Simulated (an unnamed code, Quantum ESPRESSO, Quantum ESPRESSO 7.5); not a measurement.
# Evanescent states of CaTiO3, cubic perovskite type, lattice constant set to 3.968 Å

Aim: how fast states decay in the gap of CaTiO3, cubic perovskite type, lattice constant set to 3.968 Å.

Main program and level: Quantum ESPRESSO 7.5; plane-wave DFT, PBE, GBRV ultrasoft pseudopotentials (cross-check by the unnamed code with PAW datasets).

## Step 1: Set-up

Symmetry: Pm-3m, No. 221, cubic system. The conventional cell has a = 3.968 Å, b = 3.968 Å, c = 3.968 Å, α = 90.00°, β = 90.00°, γ = 90.00°. Ca has 12 O at 2.81 Å nearest. Nearest to O lie 2 Ti at 1.98 Å and 4 Ca at 2.81 Å. Nearest to Ti lie 6 O at 1.98 Å. Farther neighbours and most contacts between anions are not listed.

## Step 2: Self-consistent run

pwcond needs a cell whose third axis lies along the current and stands perpendicular to the other two.

scf.in

```
&control
  prefix = 'scf'
  outdir = './out'
  pseudo_dir = './pseudo'
  calculation = 'scf'
  tprnfor = .true.
/
&system
  ibrav = 0
  nat = 5
  ntyp = 3
  ecutwfc = 40
  ecutrho = 200
  occupations = 'fixed'
  nbnd = 24
/
&electrons
  conv_thr = 1e-09
  mixing_beta = 0.6
  electron_maxstep = 120
/
ATOMIC_SPECIES
  Ca  40.0780  ca_pbe_v1.uspp.F.UPF
  O   15.9990  o_pbe_v1.2.uspp.F.UPF
  Ti  47.8670  ti_pbe_v1.4.uspp.F.UPF
CELL_PARAMETERS angstrom
  3.96800000000000 0.00000000000000 0.00000000000000
  0.00000000000000 3.96800000000000 0.00000000000000
  0.00000000000000 0.00000000000000 3.96800000000000
ATOMIC_POSITIONS crystal
  Ca  0.000000000000 0.000000000000 0.000000000000
  O   0.500000000000 0.500000000000 0.000000000000
  Ti  0.500000000000 0.500000000000 0.500000000000
  O   0.500000000000 0.000000000000 0.500000000000
  O   0.000000000000 0.500000000000 0.500000000000
K_POINTS automatic
  6 6 6 0 0 0
```

The run is started by

```bash
$ OMP_NUM_THREADS=1 mpirun -n 2 pw.x -nk 2 -in scf.in > scf.out
```

Then come: complex band structure; complex bands with pwcond.x, with ewind = 2.0 and epsproj = 0.001; the same in the unnamed code; the arithmetic. Settings of the main run: cutoff 40 Ry, fixed occupations, nbnd 24, SCF threshold 1.00e-9 Ry, gbrv-pbe-1.5 potentials, 6×6×6 k-mesh.

What does the calculation give for the smallest κ at mid-gap among the four k points, at the zone centre; peak of the smallest κ in the stop band at the zone centre; and peak at the zone centre by the unnamed code?

With a gap of 1.77 eV on the mesh, the smallest κ at mid-gap among the four k points, at the zone centre is 0.244 Å⁻¹ (PBE, GBRV ultrasoft). For a barrier with the Fermi level at mid-gap the slowest state found, at the zone centre, loses a factor of ten in probability every 4.7 Å or so. Stop bands away from the zone centre are mostly wider than the gap, so their peaks can lie above the conduction bottom.

| Property | Result |
| --- | --- |
| smallest κ at mid-gap among the four k points, at the zone centre | 0.244 Å⁻¹ |
| peak of the smallest κ in the stop band at the zone centre | 0.245 Å⁻¹ |
| peak of the smallest κ in the stop band at (1/2, 0) | 0.282 Å⁻¹ |
| peak of the smallest κ in the stop band at (1/2, 1/2) | 0.334 Å⁻¹ |
| peak of the smallest κ in the stop band at (1/4, 0) | 0.274 Å⁻¹ |
| energy of the peak at the zone centre, over the highest filled level | 0.96 eV |
| peak at the zone centre by the unnamed code | 0.245 Å⁻¹ |

At the zone centre pwcond's peak is 0.245 and the unnamed code's 0.245 1/Å, 0 % apart. A semilocal gap is too small, often by a third to a half and by more in narrow-gap crystals, so real barriers decay faster.

Wall times in the study that this comes from, which may hold more runs than are used here (PBE, CaTiO3, 5 atoms):

| program | run | k-mesh | cutoff | hardware | wall time |
| --- | --- | --- | --- | --- | --- |
| unnamed code | SCF and transmission | 6×6×6 | 420 eV | 2 threads of Arm Neoverse N1, overloaded host | 94 s |

Each time is that of one step. Some steps read the files of earlier runs, which need not all be listed here.

[Logs are printed without paths, hosts, clocks, repeated set-up lines and the standing remarks that a program may print on its own settings, such as how far it seeks lower states.]

[Hosts, paths, dates, database ids (printed as entryN), source tags and the programs' standing remarks are cut or masked in the printed files.]

[Maps of the electrostatic potential energy from the unnamed code leave out the sawtooth potential of an applied field or a dipole correction, so their vacuum need not be flat; planar profiles and work functions include it.]
